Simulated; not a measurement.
# TiO2 monolayer (1T): optical mode 3 Eg to Ag single part against strain, fitted and tested on a withheld row

System: TiO2 monolayer (1T), 1 Ti and 2 O in the cell.

Method: DFT PBE, scalar-relativistic, plane waves, PAW; PAW set soft_1. Settings shared by all rows: cutoff 420 eV, 9×9×1 k-mesh. The width is clamped, so the contraction across the strain that a free sheet shows is left out. These are harmonic frequencies at zero temperature: anharmonic shifts, linewidths and thermal expansion are left out. The starting cell was built on a prototype and not taken from a measurement. Only the zone centre was solved, so an instability at another wavevector cannot show here. In a sheet the LO-TO splitting vanishes at the zone centre, so no such term is missing here.

Optical modes are counted from below at rest and tracked from member to member by their patterns, and modes that stay within 0.3 cm⁻¹ of each other stand once; imaginary frequencies occur in the series; the cell is clamped and the atoms are relaxed.

Computed values, one withheld:

```csv
strain (%),optical mode 3 Eg to Ag single part (cm⁻¹)
-3,498.68
-2,?
-1,486.78
0,480.44
1,473.97
2,467.48
3,461.00
4,454.69
5,448.57
```

Q: Choose a law, fit it, and give the withheld optical mode 3 Eg to Ag single part (strain = -2 %).

**Law.** A mode that keeps its pattern shifts smoothly with strain, linearly at first; a cubic holds the slope and its change. In symbols, ω = c0 + c1 x + c2 x² + c3 x³, x in %, with optical mode 3 Eg to Ag single part in cm⁻¹.

**Fit.** Least squares on 8 rows gives c0 = 480.442, c1 = -6.412, c2 = -0.066353 and c3 = 0.014805.

```csv
strain (%),computed,fit,computed − fit
-3,498.68,498.681,-0.001
-1,486.78,486.773,0.007
0,480.44,480.442,-0.002
1,473.97,473.978,-0.008
2,467.48,467.471,0.009
3,461.00,461.009,-0.009
4,454.69,454.680,0.010
5,448.57,448.574,-0.004
```

At zero strain the mode shifts by -6.41 cm⁻¹, or -1.33 %, for each percent of strain.

**Prediction.** At strain = -2 % the law predicts 492.882 cm⁻¹. The computed value is 492.89 cm⁻¹, 0.008 above the prediction (under 0.1 % of it). The row lies between fitted rows, so this is an interpolation. The miss is about equal to the rms residual of the fit, 0.007.

Wall times in the study that this comes from, which may hold more runs than are used here (PBE, TiO2, 3 atoms, k-mesh 9×9×1, cutoff 420 eV), all on 4 threads of Arm Neoverse V1, shared host:

| run | runs | wall time |
| --- | --- | --- |
| cell relaxation | 3 | 2.6 to 9.1 s each |
| DFPT phonons | 9 | 17 to 27 s each |
| relaxation of atoms | 8 | 7.1 to 8.5 s each |

[Logs are printed without paths, hosts, clocks, repeated set-up lines and the standing remarks that a program may print on its own settings, such as how far it seeks lower states.]

[Hosts, paths, dates, database ids (printed as entryN), source tags and the programs' standing remarks are cut or masked in the printed files.]
